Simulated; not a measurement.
## linear Ti chain, moments started antiparallel under tension and compression

Does stretching change the magnetism or the channel count of the linear Ti chain, moments started antiparallel?

Method: DFT PBE, plane waves, PAW; relaxation of a chain's period, in the first sound run; inputs show where later runs differ.

In doubt: warnings of the run leave room for a lower electronic state, so energies may not be the lowest and differences between runs may mislead.

### 1. Set-up

The cell holds 2 atoms: 2 Ti. Its edges and angles: a = 7.500 Å, b = 7.500 Å, c = 6.080 Å, α = 90.0°, β = 90.0°, γ = 90.0°. Vacuum lies along a and b. The structure's axis is c.

### 2. The relaxed wire

Band widths follow the bond lengths, so the chain is relaxed first. The atoms and the third cell vector are free; the box across stays fixed as vacuum. Moments are seeded so that a magnetic state can form if it lies lower. A Fermi-Dirac smearing is set since the result may be a metal. The pressure printed is a third of the stress's trace over the whole box, vacuum included; only the stress along the axis is relaxed.

input.yaml reads:

```yaml
crystal:
  lattice:
    - [7.5, 0.0, 0.0]
    - [0.0, 7.5, 0.0]
    - [0.0, 0.0, 6.08]
  atoms:
    - { symbol: Ti, position: [0.5, 0.5, 0.0], spin: 2.0 }
    - { symbol: Ti, position: [0.5, 0.5, 0.5], spin: -2.0 }
magnetization:
  spin_polarized: true
kpoints:
  mp_grid: { grid: [1, 1, 14] }
scf:
  occupations: { method: fermi_dirac, width: 0.05 }
hamiltonian:
  xc: pbe
relax:
  cell: { fix: [a, b, alpha, beta, gamma] }
  max_steps: 60
```

The run is started by

```bash
$ dft run input.yaml --threads 4 --pin off --max-ram 8192MiB --backend cpu --events-out ev --progress --plain --runs-dir out
```

Numbers of over 12 decimals in the logs are rounded to 6 here.

The log of the run:

```text
Engine: dft, aarch64-unknown-linux-gnu
Pseudopotentials: kind: paw
Pseudopotential: Ti, paw, valence charge 12, recommended cutoff 420 eV (normal), Ti.paw
Functional definition: PBE
  parameter kappa = 0.804
  parameter beta = 0.066725
  exchange = pbe_x(kappa = kappa, mu = beta*pi^2/3)
  correlation = pbe_c(beta = beta)
Crystal: 2 atoms, lattice volume = 342.000 Å³
Basis set: ecut = 420 eV, 6669 PW (Γ), exchange–correlation on 108×108×90 points (8 copies of the dense FFT grid, shifted against one another)
Bands: 18, of which v1, the nominal top of the filled ones, is band 12 counted from 1 (11 counted from 0)
Symmetry: 16 space group operations
Space group: P4/mmm (ITA 123), of the structure as read, at distance tolerance 7.0e-5 Å
Magnetic group: BNS 123.348 (UNI 1008), of the structure as read, at distance tolerance 7.0e-5 Å
k-points: 8 of 14
Non-local potential: Ti, projectors of the file, l = 0: 3, l = 1: 2, l = 2: 3, l = 3: 1
PAW form: soft (Blöchl's): semilocal exchange-correlation on the pseudo side does not see the compensation charge
PAW one-centre angular grid: Ti, 590 points (default); XC on 64 Gauss nodes
Initial density: superposition of atomic densities (neutral atoms: chi_scale 0, normalization atom)
Starting moments: Σ|m| = 4 μB on 2 of 2 sites
Starting magnetic order: antiferromagnet; a translation exchanges its spin sublattices: spin-degenerate at every k-point
Initial wavefunctions: pseudopotential atomic-orbital guess
Functional: x = pbe(κ = 0.804, μ = 0.219515), c = pbe(β = 0.066725)
the translation (0, 0, 0.5) carries every atom to within crystal.symmetry.tolerance of an atom of its element with the starting moment reversed, but both spin channels are solved: the dense FFT box has an odd point count along it
SCF iter   1: F=—  HF=-4990.358845 eV  |F-HF|=—  |Δ(HF+E_count)|=         —  Δρ=1.30e-2 (↑1.30e-2 ↓1.30e-2)  dr2=2.84e0  dr2_m=1.14e-1  M=-0.000 μB ∫|m|=4.117 μB  β_m=0.30  ethr=3.10e-3  ⟨swp⟩=6.0  Hψ=1336  notcnv=0
Mixer restart at iter 1: flushing history
preconditioner: auto → LDOS  [metal: Δε(μ)=0.033 eV  Ē_g=1.539 eV  σ=0.050 eV  W_gap=0.16  n_scr=30 (ndim 8)  ℏωp=5.7 eV  f_vac=0.556  D(μ)=29.19/eV (n_scr^D=346)]
spin=Collinear: LDOS preconditioning applied to the charge; magnetization (m = ρ↑ − ρ↓) channel mixes plain (no charge-response kernel on spin).
SCF iter   2: F=—  HF=-4990.606074 eV  |F-HF|=—  |Δ(HF+E_count)|=   2.47e-1  Δρ=1.02e-2 (↑1.02e-2 ↓1.02e-2)  dr2=1.43e0  dr2_m=1.04e-1  M=-0.000 μB ∫|m|=4.154 μB  β_m=0.65  ethr=3.10e-3  ⟨swp⟩=2.6  Hψ=560  notcnv=0
SCF iter   3: F=—  HF=-4991.116868 eV  |F-HF|=—  |Δ(HF+E_count)|=   5.11e-1  Δρ=3.14e-3 (↑3.13e-3 ↓3.14e-3)  dr2=7.53e-2  dr2_m=1.07e-2  M=-0.001 μB ∫|m|=4.380 μB  β_m=0.69  ethr=3.10e-3  ⟨swp⟩=3.3  Hψ=719  notcnv=0
SCF iter   4: F=—  HF=-4991.181754 eV  |F-HF|=—  |Δ(HF+E_count)|=         —  Δρ=1.40e-3 (↑1.40e-3 ↓1.39e-3)  dr2=2.14e-2  dr2_m=3.02e-3  M=-0.001 μB ∫|m|=4.452 μB  β_m=0.69  ethr=3.14e-4  ⟨swp⟩=2.8  Hψ=572  notcnv=0
Mixer restart at iter 4: flushing history
SCF iter   5: F=—  HF=-4991.195582 eV  |F-HF|=—  |Δ(HF+E_count)|=   1.38e-2  Δρ=7.10e-4 (↑7.02e-4 ↓7.10e-4)  dr2=6.75e-3  dr2_m=5.97e-4  M=-0.002 μB ∫|m|=4.471 μB  β_m=0.85  ethr=8.92e-5  ⟨swp⟩=2.0  Hψ=448  notcnv=0
SCF iter   6: F=—  HF=-4991.202945 eV  |F-HF|=—  |Δ(HF+E_count)|=   7.36e-3  Δρ=2.46e-4 (↑2.46e-4 ↓2.05e-4)  dr2=3.99e-4  dr2_m=6.15e-5  M=0.001 μB ∫|m|=4.496 μB  β_m=0.92  ethr=2.81e-5  ⟨swp⟩=2.0  Hψ=536  notcnv=0
SCF iter   7: F=—  HF=-4991.203319 eV  |F-HF|=—  |Δ(HF+E_count)|=   3.74e-4  Δρ=1.81e-4 (↑1.81e-4 ↓1.09e-4)  dr2=6.88e-5  dr2_m=4.72e-5  M=-0.001 μB ∫|m|=4.492 μB  β_m=0.96  ethr=1.66e-6  ⟨swp⟩=2.0  Hψ=467  notcnv=0
SCF iter   8: F=—  HF=-4991.203342 eV  |F-HF|=—  |Δ(HF+E_count)|=   2.35e-5  Δρ=4.03e-5 (↑1.41e-5 ↓4.03e-5)  dr2=6.40e-6  dr2_m=1.52e-6  M=0.001 μB ∫|m|=4.491 μB  β_m=0.98  ethr=2.87e-7  ⟨swp⟩=2.0  Hψ=490  notcnv=0
SCF iter   9: F=—  HF=-4991.203348 eV  |F-HF|=—  |Δ(HF+E_count)|=   5.41e-6  Δρ=2.24e-5 (↑1.71e-5 ↓2.24e-5)  dr2=4.28e-6  dr2_m=5.01e-7  M=-0.000 μB ∫|m|=4.491 μB  β_m=0.88  ethr=2.67e-8  ⟨swp⟩=2.4  Hψ=526  notcnv=0
SCF iter  10: F=—  HF=-4991.203348 eV  |F-HF|=—  |Δ(HF+E_count)|=   5.36e-7  Δρ=8.01e-6 (↑7.46e-6 ↓8.01e-6)  dr2=5.02e-7  dr2_m=8.21e-8  M=0.000 μB ∫|m|=4.491 μB  β_m=0.94  ethr=1.78e-8  ⟨swp⟩=2.0  Hψ=341  notcnv=0
SCF iter  11: F=—  HF=-4991.203348 eV  |F-HF|=—  |Δ(HF+E_count)|=   1.45e-7  Δρ=2.87e-6 (↑1.79e-6 ↓2.87e-6)  dr2=5.27e-8  dr2_m=7.62e-9  M=0.000 μB ∫|m|=4.491 μB  β_m=0.93  ethr=2.09e-9  ⟨swp⟩=2.1  Hψ=476  notcnv=0
SCF iter  12: F=-4991.203348 eV  HF=-4991.203348 eV  |F-HF|=7.30e-8  |Δ(HF+E_count)|=   6.34e-9  Δρ=2.99e-6 (↑2.10e-6 ↓2.99e-6)  dr2=8.63e-8  dr2_m=1.01e-8  M=-0.000 μB ∫|m|=4.491 μB  ethr=2.19e-10  ⟨swp⟩=1.9  Hψ=888  notcnv=0
SCF 1 converged in 12 iterations: F = -4991.203348 eV  dr2 = 8.63e-8
  greatest PAW one-centre occupation: 0.999 electrons in one spin orbital (limit 2), on the Ti atom at site 0 (counted from 0), in its partial waves of l = 0
relax step   1: F+E_penalty+E_count = -4991.20334835 eV  Δ(F+E_penalty+E_count) = +0.000e0 eV  max|allowed force component| = 1.893e-29 eV/Å  Δτ_max = 0.0000 Å  P = -0.639 GPa  Ω = 342.000 Å³  fix = [a, b, alpha, beta, gamma]  reactions: a -0.264, b -0.264 GPa  (12 SCF iters, dr2 threshold 1.00e-7 eV, accepted)
Crystal: 2 atoms, lattice volume = 333.178 Å³
Basis set: ecut = 420 eV, 6507 PW (Γ), exchange–correlation on 108×108×90 points (8 copies of the dense FFT grid, shifted against one another)
Initial density: handed on by an earlier stage of this run
Starting moments: Σ|m| = 4 μB on 2 of 2 sites; this step starts from the density that it was given
Initial wavefunctions: those handed on with the density
the translation (0, 0, 0.5) carries every atom to within crystal.symmetry.tolerance of an atom of its element with the starting moment reversed, but both spin channels are solved: the dense FFT box has an odd point count along it
iter 1 solved again at ethr=5.51e-5 eV; its pass at ethr=3.10e-3 eV (dr2=1.32e-2 eV) is discarded
SCF iter   1: F=—  HF=-4991.277647 eV  |F-HF|=—  |Δ(HF+E_count)|=         —  Δρ=1.82e-3 (↑1.82e-3 ↓1.82e-3)  dr2=1.45e-2  dr2_m=6.61e-3  M=0.000 μB ∫|m|=4.319 μB  β_m=0.30  ethr=5.51e-5  ⟨swp⟩=1.0  Hψ=1858  notcnv=0
preconditioner: auto → LDOS  [metal: Δε(μ)=0.104 eV  Ē_g=1.607 eV  σ=0.050 eV  W_gap=0.41  n_scr=30 (ndim 8)  ℏωp=5.8 eV  f_vac=0.595  D(μ)=11.41/eV (n_scr^D=84)]
[...]
relax step   8: F+E_penalty+E_count = -4992.22949205 eV  Δ(F+E_penalty+E_count) = -3.705e-4 eV  max|allowed force component| = 0.000e0 eV/Å  Δτ_max = 0.0000 Å  P = -0.289 GPa  Ω = 251.442 Å³  energy of the carried Pulay correction = +1.907e-3 eV  fix = [a, b, alpha, beta, gamma]  reactions: a -0.392, b -0.392 GPa  (15 SCF iters, accepted)
relax step   9: F+E_penalty+E_count = -4992.22964977 eV  Δ(F+E_penalty+E_count) = -1.577e-4 eV  max|allowed force component| = 5.049e-29 eV/Å  Δτ_max = 0.0000 Å  P = -0.262 GPa  Ω = 250.904 Å³  energy of the carried Pulay correction = +1.921e-3 eV  fix = [a, b, alpha, beta, gamma]  reactions: a -0.392, b -0.392 GPa  (13 SCF iters, accepted)
relax step  10: F+E_penalty+E_count = -4992.18949604 eV  Δ(F+E_penalty+E_count) = +4.015e-2 eV  max|allowed force component| = 0.000e0 eV/Å  Δτ_max = 0.0000 Å  P = -0.234 GPa  Ω = 250.904 Å³  fix = [a, b, alpha, beta, gamma]  reactions: a -0.418, b -0.418 GPa  stress off target by 1.33e-1 GPa on what of the cell is left free  SCF on the basis re-selected at this cell (its energy is not comparable with the rows above)  (10 SCF iters)
relax step  11: F+E_penalty+E_count = -4992.18968374 eV  Δ(F+E_penalty+E_count) = -1.877e-4 eV  max|allowed force component| = 0.000e0 eV/Å  Δτ_max = 0.0000 Å  P = -0.247 GPa  Ω = 251.181 Å³  energy of the carried Pulay correction = -8.320e-6 eV  fix = [a, b, alpha, beta, gamma]  reactions: a -0.417, b -0.417 GPa  (13 SCF iters, accepted)
relax step  12: F+E_penalty+E_count = -4992.18985357 eV  Δ(F+E_penalty+E_count) = -1.698e-4 eV  max|allowed force component| = 0.000e0 eV/Å  Δτ_max = 0.0000 Å  P = -0.278 GPa  Ω = 251.831 Å³  energy of the carried Pulay correction = -2.779e-5 eV  fix = [a, b, alpha, beta, gamma]  reactions: a -0.417, b -0.417 GPa  (14 SCF iters, accepted)
iter 1 solved again at ethr=2.02e-7 eV; its pass at ethr=3.10e-3 eV (dr2=4.85e-5 eV) is discarded
SCF iter   1: F=—  HF=-4992.189396 eV  |F-HF|=—  |Δ(HF+E_count)|=         —  Δρ=9.79e-6 (↑9.79e-6 ↓9.79e-6)  dr2=4.91e-7  dr2_m=1.15e-12  M=0.000 μB ∫|m|=0.000 μB  β_m=0.65  ethr=2.02e-7  ⟨swp⟩=3.5  Hψ=1072  notcnv=0
preconditioner: auto → LDOS  [metal: Δε(μ)=0.020 eV  Ē_g=1.868 eV  σ=0.050 eV  W_gap=0.10  n_scr=8 (ndim 8)  ℏωp=6.6 eV  f_vac=0.594  D(μ)=8.00/eV (n_scr^D=66)]
spin=Collinear: LDOS preconditioning applied to the charge; magnetization (m = ρ↑ − ρ↓) channel mixes plain (no charge-response kernel on spin).
SCF iter   2: F=—  HF=-4992.189761 eV  |F-HF|=—  |Δ(HF+E_count)|=   3.64e-4  Δρ=3.45e-6 (↑3.45e-6 ↓3.45e-6)  dr2=7.35e-8  dr2_m=1.10e-13  M=0.000 μB ∫|m|=0.000 μB  β_m=0.39  ethr=2.05e-9  ⟨swp⟩=4.1  Hψ=240  notcnv=0
SCF iter   3: F=—  HF=-4992.189784 eV  |F-HF|=—  |Δ(HF+E_count)|=   2.28e-5  Δρ=3.07e-6 (↑3.07e-6 ↓3.07e-6)  dr2=3.14e-8  dr2_m=1.05e-13  M=0.000 μB ∫|m|=0.000 μB  β_m=0.70  ethr=3.06e-10  ⟨swp⟩=3.0  Hψ=192  notcnv=0
SCF iter   4: F=—  HF=-4992.189888 eV  |F-HF|=—  |Δ(HF+E_count)|=   1.04e-4  Δρ=5.83e-7 (↑5.83e-7 ↓5.83e-7)  dr2=6.34e-10  dr2_m=1.70e-14  M=0.000 μB ∫|m|=0.000 μB  β_m=0.81  ethr=1.31e-10  ⟨swp⟩=4.0  Hψ=242  notcnv=0
SCF iter   5: F=—  HF=-4992.189887 eV  |F-HF|=—  |Δ(HF+E_count)|=   1.03e-6  Δρ=1.36e-7 (↑1.36e-7 ↓1.36e-7)  dr2=5.54e-10  dr2_m=7.55e-15  M=0.000 μB ∫|m|=0.000 μB  β_m=0.75  ethr=2.64e-12  ⟨swp⟩=4.9  Hψ=330  notcnv=0
SCF iter   6: F=—  HF=-4992.189887 eV  |F-HF|=—  |Δ(HF+E_count)|=   1.46e-8  Δρ=8.94e-8 (↑8.94e-8 ↓8.94e-8)  dr2=4.76e-10  dr2_m=6.47e-15  M=0.000 μB ∫|m|=0.000 μB  β_m=0.87  ethr=2.31e-12  ⟨swp⟩=2.0  Hψ=181  notcnv=0
SCF iter   7: F=—  HF=-4992.189887 eV  |F-HF|=—  |Δ(HF+E_count)|=   3.19e-8  Δρ=5.95e-8 (↑5.95e-8 ↓5.95e-8)  dr2=1.62e-10  dr2_m=1.03e-14  M=0.000 μB ∫|m|=0.000 μB  β_m=0.81  ethr=1.98e-12  ⟨swp⟩=2.0  Hψ=182  notcnv=0
SCF iter   8: F=—  HF=-4992.189887 eV  |F-HF|=—  |Δ(HF+E_count)|=   1.85e-9  Δρ=3.16e-8 (↑3.16e-8 ↓3.16e-8)  dr2=3.02e-11  dr2_m=3.25e-15  M=0.000 μB ∫|m|=0.000 μB  β_m=0.81  ethr=1.00e-12  ⟨swp⟩=2.0  Hψ=174  notcnv=0
SCF iter   9: F=-4992.189887 eV  HF=-4992.189887 eV  |F-HF|=5.46e-12  |Δ(HF+E_count)|=  9.19e-11  Δρ=4.07e-9 (↑4.07e-9 ↓4.07e-9)  dr2=5.05e-13  dr2_m=1.94e-16  M=0.000 μB ∫|m|=0.000 μB  ethr=1.00e-12  ⟨swp⟩=5.0  Hψ=452  notcnv=0
the starting moments were not kept: the SCF closed with an absolute magnetisation of 1.3e-7 μB, where they sum to 4 μB in size (2 sites). That is at most 0.1 of that sum. Measured as dr2_m measures the in/out step, that magnetisation stands 3.4e-15 eV from none, at or under the dr2_threshold of 2.0e-11 eV: it is no larger than a step whose dr2_m would equal this threshold.
SCF 13 converged in 9 iterations: F = -4992.189887 eV  dr2 = 5.05e-13
relax step  13: F+E_penalty+E_count = -4992.18988718 eV  Δ(F+E_penalty+E_count) = -3.361e-5 eV  max|allowed force component| = 0.000e0 eV/Å  Δτ_max = 0.0000 Å  P = -0.278 GPa  Ω = 251.831 Å³  fix = [a, b, alpha, beta, gamma]  reactions: a -0.417, b -0.417 GPa  stress off target by 3.01e-5 GPa on what of the cell is left free  SCF on the basis re-selected at this cell (its energy is not comparable with the rows above)  (9 SCF iters)
basis re-selected at this cell: Δ(F+E_penalty+E_count) = -3.361e-5 eV, ΔP = -0.000 GPa vs the last step (what re-selecting the basis moved, of the pressure what is left beyond the Pulay correction that the steps carried, after the strain that the cell walked since its last selection, with what the two solves' SCF thresholds leave and, on support functions, any second-order correction that the steps lacked; it is no measure of the basis error at this ecutwfc). This SCF's stress stands 3.01e-5 GPa from its target on what of the cell is left free (relax.cell.stress_tol is 5.00e-2 GPa) and its largest allowed force component is 0.00e0 eV/Å (relax.f_tol is 1.00e-2 eV/Å): [rest of the remark cut]
SCF converged after 9 iterations
Magnetization: 0.0000 μB (12.0000 up, 12.0000 down)
Absolute magnetization: 0.0000 μB (∫|ρ↑−ρ↓|, with the PAW one-centre terms)
Spin contamination: 0.0000 ħ² per cell (⟨S²⟩ above its minimum at these occupations)
Per-site moments (μB) at R_I (Å): [(-4.2981375255586405e-8, 0.923381), (4.2981375255586405e-8, 0.923381)]
Free energy (F): -4992.189887 eV
Harris-Foulkes:  -4992.189887 eV  (|F-HF|=5.46e-12)
Internal energy: -4992.125056 eV  (E = F + TS)
E sigma→0 (E₀):  -4992.157472 eV
Entropy (-TS):   -0.064831 eV (-32.416 meV/atom)
Fermi energy:    -1.099254 eV
--- Per-component energies (eV) ---
  E_band       = -657.574237
  E_kinetic    = 548.799892
  E_local      = -5103.362157  (includes V_loc(G=0)·N_el)
  E_nonlocal   = 26.711218
  E_hartree    = 2229.072162
  E_xc         = -189.667053
  E_vxc        = -236.681128  (∫ρ·V_xc dr)
  E_paw        = -2100.979504  (= ΣΔE_a)
  E_vpaw       = -351.186611  (= ΣTr[D̂ρ^β])
  E_aug_tail   = 0.000262  (compensation charges beyond the density's cutoff)
  E_ewald      = -402.699875
  E_smearing   = -0.064831  (= −TS)
  E_closure    = 0.000000  (closes the sum)
  Σ components = -4992.189887   (vs F -4992.189887, Δ=0.00e0)
--- Forces (eV/Å), atoms counted from 1 ---
  atom   1  Ti    -0.00000000     0.00000000     0.00000000
  atom   2  Ti     0.00000000     0.00000000     0.00000000
  max |Σ_I F_I| component: 1.62e-27 eV/Å
--- Stress (GPa, compression-positive) ---
       -0.416719       0.000000       0.000000
        0.000000      -0.416719       0.000000
        0.000000       0.000000       0.000030
  P = ⅓ Tr σ = -0.2778 GPa (-2.778 kbar)
--- Relaxed structure (11 steps of the walk, 11 accepted, 2 SCFs on fresh bases) ---
  F+E_penalty+E_count = -4992.18988718 eV   max|allowed force component| = 0.000e0 eV/Å   (the final SCF, on the basis selected at the relaxed cell)
  cell:  # Å, volume = 251.8312 Å³
    - [7.5, 0.0, 0.0]
    - [0.0, 7.5, 0.0]
    - [0.0, 0.0, 4.477000]
  atoms:
    - { symbol: Ti, position: [0.5, 0.5, 0.0] }
    - { symbol: Ti, position: [0.5, 0.5, 0.5] }
```

Run time: 36 s. Hardware: 4 threads of Arm Neoverse V1, shared host; peak memory 0.64 GiB.

Relaxation path:

| step | energy less that of the first step (eV) | largest force component (eV/Å) | pressure (GPa) | volume (Å³) |
| --- | --- | --- | --- | --- |
| 1 | 0.0000 | 0.0000 | -0.64 | 342.00 |
| 2 | -0.0731 | 0.0000 | -0.60 | 333.18 |
| 3 | -0.2153 | 0.0000 | -0.74 | 316.51 |
| 4 | -0.4227 | 0.0000 | -0.97 | 299.83 |
| 5 | -0.7253 | 0.0000 | -1.03 | 283.16 |
| 6 | -0.9402 | 0.0000 | -0.77 | 266.49 |
| 7 | -1.0258 | 0.0000 | -0.21 | 249.82 |
| 8 | -1.0261 | 0.0000 | -0.29 | 251.44 |
| 9 | -1.0263 | 0.0000 | -0.26 | 250.90 |
| 10* | -0.9861 | 0.0000 | -0.23 | 250.90 |
| 11 | -0.9863 | 0.0000 | -0.25 | 251.18 |
| 12 | -0.9865 | 0.0000 | -0.28 | 251.83 |
| 13* | -0.9865 | 0.0000 | -0.28 | 251.83 |

Relaxation steps marked * repeat the geometry before them on a plane-wave basis chosen anew for their cell, so energy and pressure can jump there.

The run keeps the 16 symmetry operations that it works with, so distortions that break them were not tested.

| cell as run | before | after | change |
| --- | --- | --- | --- |
| c (Å) | 6.080 | 4.477 | -26.4 % |

The relaxed structure:

```
Ti
1.0
     7.50000    0.00000    0.00000
     0.00000    7.50000    0.00000
     0.00000    0.00000    4.47700
Ti
2
Direct
  0.50000 0.50000 0.00000
  0.50000 0.50000 0.50000
```

Numbers from this step:

```
energy at zero smearing    : -4992.1575 eV
cell length along the wire : 4.477 Å
```

The cell's length comes to 4.477 Å with no moment. The two atoms stand evenly on a line, so the true period is half of it. That is -26 % against the start, more than a small adjustment.

The cell shrank by 26.4 % in its periodic edges.

(Continued in part 2 of 3.)

[Logs are printed without paths, hosts, clocks, repeated set-up lines and the standing remarks that a program may print on its own settings, such as how far it seeks lower states.]

[Hosts, paths, dates, database ids (printed as entryN), source tags and the programs' standing remarks are cut or masked in the printed files.]
